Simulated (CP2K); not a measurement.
# NEXAFS of trimethylsilane from linear-response TDDFT, part 2 of 2

Where do the core excitations of trimethylsilane lie (C K edge), and which settings decide that?

CP2K 2026.2; core excitations of trimethylsilane by linear-response TDDFT with core-valence separation.

So far. Step 4 (GW2X correction, C K edge): Against PBEh(45%) in aug-pc-1, the leading line moves by +5.80 eV, to 289.49 eV. Step 5 (Another functional, C K edge): Against PBEh(45%) in aug-pc-1, the leading line moves by +4.63 eV, to 288.32 eV; the strength of C1's goes from 0.0342 to 0.0668. The next line of C1 over the strength cut lies 0.81 eV higher, against 0.64.

### Step 6. GW2X on another functional, C K edge

Level of this step: core excitations by linear-response TDDFT with core-valence separation, all-electron GAPW, PBEh(60%), GW2X correction of the core level (CP2K).

Changed: functional from PBEh(45%) to PBEh(60%) and GW2X switched on. The orbitals of the earlier run with this functional and basis are copied in, so most of the SCF is skipped.

File run.inp:

```
&GLOBAL
  PROJECT mol
  RUN_TYPE ENERGY
  PRINT_LEVEL LOW
  PREFERRED_DIAG_LIBRARY SCALAPACK
&END GLOBAL
&FORCE_EVAL
  &DFT
    BASIS_SET_FILE_NAME EMSL_BASIS_SETS
    POTENTIAL_FILE_NAME POTENTIAL
    AUTO_BASIS RI_XAS MEDIUM
    CHARGE 0
    &MGRID
      CUTOFF 300
      REL_CUTOFF 50
      NGRIDS 5
    &END MGRID
    &QS
      METHOD GAPW
    &END QS
    &POISSON
      PERIODIC NONE
      PSOLVER WAVELET
    &END POISSON
    &SCF
      SCF_GUESS RESTART
      EPS_SCF 1.0E-07
      MAX_SCF 60
    &END SCF
    &XC
      &XC_FUNCTIONAL
        &HYB_GGA_XC_PBEH
          _BETA 0.60
        &END HYB_GGA_XC_PBEH
      &END XC_FUNCTIONAL
      &HF
        FRACTION 0.6
        &MEMORY
          MAX_MEMORY 6000
        &END MEMORY
      &END HF
    &END XC
    &XAS_TDP
      &DONOR_STATES
        DEFINE_EXCITED BY_INDEX
        ATOM_LIST 1
        STATE_TYPES 1s
        N_SEARCH 8
        LOCALIZE
      &END DONOR_STATES
      TAMM_DANCOFF T
      N_EXCITED 30
      GRID C 150 200
      &KERNEL
        RI_REGION 3
        &XC_FUNCTIONAL
          &HYB_GGA_XC_PBEH
            _BETA 0.60
          &END HYB_GGA_XC_PBEH
        &END XC_FUNCTIONAL
        &EXACT_EXCHANGE
          FRACTION 0.6
        &END EXACT_EXCHANGE
      &END KERNEL
      &GW2X
      &END GW2X
    &END XAS_TDP
    &LOCALIZE
    &END LOCALIZE
  &END DFT
  &SUBSYS
    &CELL
      ABC 13 13 13
      PERIODIC NONE
    &END CELL
    &TOPOLOGY
      &CENTER_COORDINATES
      &END CENTER_COORDINATES
    &END TOPOLOGY
    &COORD
      C     0.178215    1.703663   -0.504388
      Si   -0.113451    0.115515    0.456730
      C    -1.545709   -0.848493   -0.285051
      C     1.444783   -0.934727    0.477628
      H    -0.719042    2.339312   -0.507745
      H     0.440103    1.489875   -1.551598
      H     0.999935    2.289431   -0.067597
      H    -0.464358    0.474149    1.871100
      H    -1.742293   -1.771083    0.279768
      H    -1.331627   -1.133139   -1.326397
      H    -2.470274   -0.253344   -0.285431
      H     1.741721   -1.221985   -0.542264
      H     2.286464   -0.390735    0.930118
      H     1.295535   -1.858439    1.055128
    &END COORD
    &KIND C
      BASIS_SET aug-pc-1
      POTENTIAL ALL
    &END KIND
    &KIND Si
      BASIS_SET aug-pc-1
      POTENTIAL ALL
    &END KIND
    &KIND H
      BASIS_SET aug-pc-1
      POTENTIAL ALL
    &END KIND
  &END SUBSYS
&END FORCE_EVAL
```

The run is started by

```
> OMP_NUM_THREADS=2 cp2k.psmp -i run.inp -o run.out
```

Numbers of over 12 decimals in the logs are rounded to 6 here.

The log of the run:

```text
 [... SCF ...]
 Total energy:                                              -409.651920
 [...]
  # Start of calculations for donor state of type 1s for atom   1 of kind C
    The following localized MO(s) have been associated with the donor state(s)
    based on the overlap with the components of a minimal STO basis:
                                             Spin   MO index     overlap(sum)
                                                1          3          0.99520
[...]
4                        0.000001
      Final GW2X shift for this donor MO (eV):   0.426527
    Calculations done:
    First singlet XAS excitation energy (eV):                288.080240
    Ionization potentials for XPS (GW2X):                    290.858621
  !===========================================================================!
  !     End of TDDFPT driven X-rays absorption spectroscopy calculations      !
  !===========================================================================!
 ENERGY| Total FORCE_EVAL ( QS ) energy [hartree]           -408.349098
```

Run time: 36 s. Hardware: 2 threads of Arm Neoverse N1, shared host; peak memory 1.9 GiB; 62 s of CPU time.

The closing ENERGY line (-408.349 Ha) differs from the SCF total energy (-409.652 Ha); it is printed after the GW2X step and isn't used here.

Against PBEh(45%) in aug-pc-1, the leading line moves by +5.06 eV, to 288.75 eV. The next line of C1 over the strength cut lies 0.81 eV higher, against 0.64.

```tsv
atom	GW2X shift (eV)	core ionisation energy (eV)	leading line (eV)	term value (eV)
C1	0.43	290.86	288.75	2.11
```

### Step 7. Another basis, C K edge

Changed: basis from aug-pc-1 to pc-2.

File run.inp:

```
&GLOBAL
  PROJECT mol
  RUN_TYPE ENERGY
  PRINT_LEVEL LOW
  PREFERRED_DIAG_LIBRARY SCALAPACK
&END GLOBAL
&FORCE_EVAL
  &DFT
    BASIS_SET_FILE_NAME EMSL_BASIS_SETS
    POTENTIAL_FILE_NAME POTENTIAL
    AUTO_BASIS RI_XAS MEDIUM
    CHARGE 0
    &MGRID
      CUTOFF 300
      REL_CUTOFF 50
      NGRIDS 5
    &END MGRID
    &QS
      METHOD GAPW
    &END QS
    &POISSON
      PERIODIC NONE
      PSOLVER WAVELET
    &END POISSON
    &SCF
      SCF_GUESS ATOMIC
      EPS_SCF 1.0E-07
      MAX_SCF 60
    &END SCF
    &XC
      &XC_FUNCTIONAL
        &HYB_GGA_XC_PBEH
          _BETA 0.45
        &END HYB_GGA_XC_PBEH
      &END XC_FUNCTIONAL
      &HF
        FRACTION 0.45
        &MEMORY
          MAX_MEMORY 6000
        &END MEMORY
      &END HF
    &END XC
    &XAS_TDP
      &DONOR_STATES
        DEFINE_EXCITED BY_INDEX
        ATOM_LIST 1
        STATE_TYPES 1s
        N_SEARCH 8
        LOCALIZE
      &END DONOR_STATES
      TAMM_DANCOFF T
      N_EXCITED 30
      GRID C 150 200
      &KERNEL
        RI_REGION 3
        &XC_FUNCTIONAL
          &HYB_GGA_XC_PBEH
            _BETA 0.45
          &END HYB_GGA_XC_PBEH
        &END XC_FUNCTIONAL
        &EXACT_EXCHANGE
          FRACTION 0.45
        &END EXACT_EXCHANGE
      &END KERNEL
    &END XAS_TDP
    &LOCALIZE
    &END LOCALIZE
  &END DFT
  &SUBSYS
    &CELL
      ABC 13 13 13
      PERIODIC NONE
    &END CELL
    &TOPOLOGY
      &CENTER_COORDINATES
      &END CENTER_COORDINATES
    &END TOPOLOGY
    &COORD
      C     0.178215    1.703663   -0.504388
      Si   -0.113451    0.115515    0.456730
      C    -1.545709   -0.848493   -0.285051
      C     1.444783   -0.934727    0.477628
      H    -0.719042    2.339312   -0.507745
      H     0.440103    1.489875   -1.551598
      H     0.999935    2.289431   -0.067597
      H    -0.464358    0.474149    1.871100
      H    -1.742293   -1.771083    0.279768
      H    -1.331627   -1.133139   -1.326397
      H    -2.470274   -0.253344   -0.285431
      H     1.741721   -1.221985   -0.542264
      H     2.286464   -0.390735    0.930118
      H     1.295535   -1.858439    1.055128
    &END COORD
    &KIND C
      BASIS_SET pc-2
      POTENTIAL ALL
    &END KIND
    &KIND Si
      BASIS_SET pc-2
      POTENTIAL ALL
    &END KIND
    &KIND H
      BASIS_SET pc-2
      POTENTIAL ALL
    &END KIND
  &END SUBSYS
&END FORCE_EVAL
```

The log of the run:

```text
 [... SCF ...]
 Total energy:                                              -409.696696
 [...]
  # Start of calculations for donor state of type 1s for atom   1 of kind C
    The following localized MO(s) have been associated with the donor state(s)
    based on the overlap with the components of a minimal STO basis:
                                             Spin   MO index     overlap(sum)
                                                1          4          0.99832
    The next best overlap for spin 1 is 0.00000 for MO with index    1
    Mulliken population analysis retricted to the associated MO(s) yields:
                                                  Spin  MO index     charge
                                                     1         4      0.999
    Calculations done:
    First singlet XAS excitation energy (eV):                283.240125
  !===========================================================================!
  !     End of TDDFPT driven X-rays absorption spectroscopy calculations      !
  !===========================================================================!
 ENERGY| Total FORCE_EVAL ( QS ) energy [hartree]           -409.696696
```

Run time: 2.5 min. Hardware: 2 threads; peak memory 3 GiB.

Against PBEh(45%) in aug-pc-1, the leading line moves by +0.31 eV, to 284.00 eV; the strength of C1's goes from 0.0342 to 0.0574. The next line of C1 over the strength cut lies 0.46 eV higher, against 0.64.

```tsv
atom	energy (eV)	states	strength, one atom
C1 (bonded to Si and 3 H), 3 alike	283.24	1	0.0028
	284.00	2	0.0574
	284.46	1	0.0051
	285.19	1	0.0285
```

### Step 8. The C K edge level by level

```tsv
level	exact exchange (%)	C1 (eV)
PBEh(45%)	45	283.69*
PBEh(60%)	60	288.32*
PBEh(45%) + GW2X	45	289.49*
PBEh(60%) + GW2X	60	288.75*
```

Leading lines; a star marks one with a weaker line over the strength cut below it.

### Step 9. Summary of results

```json
{
 "C 1s ionisation energy, PBEh(45%) + GW2X": "C1 290.74 eV",
 "C K edge, leading lines, PBEh(45%) + GW2X": "C1 289.49 eV"
}
```

What this shows: With GW2X the ionisation energy of C1 follows the functional less (290.74 and 290.86 eV) than the term value does (1.25 and 2.11 eV). Lines are vertical, at one geometry, with no vibrational structure. GW2X ionisation energies and lines can be off by 1 to 2 eV either way, and a good line position may hide errors that cancel. These values hold no scalar relativity, about 0.1 eV for C 1s. Rydberg lines, and the discretised continuum above threshold, depend on the basis and the box.

[Banner, clock and machine lines of the logs are left out without a mark of their own.]

[Logs are printed without paths, hosts, clocks, repeated set-up lines and the standing remarks that a program may print on its own settings, such as how far it seeks lower states.]

[Hosts, paths, dates, database ids (printed as entryN), source tags and the programs' standing remarks are cut or masked in the printed files.]
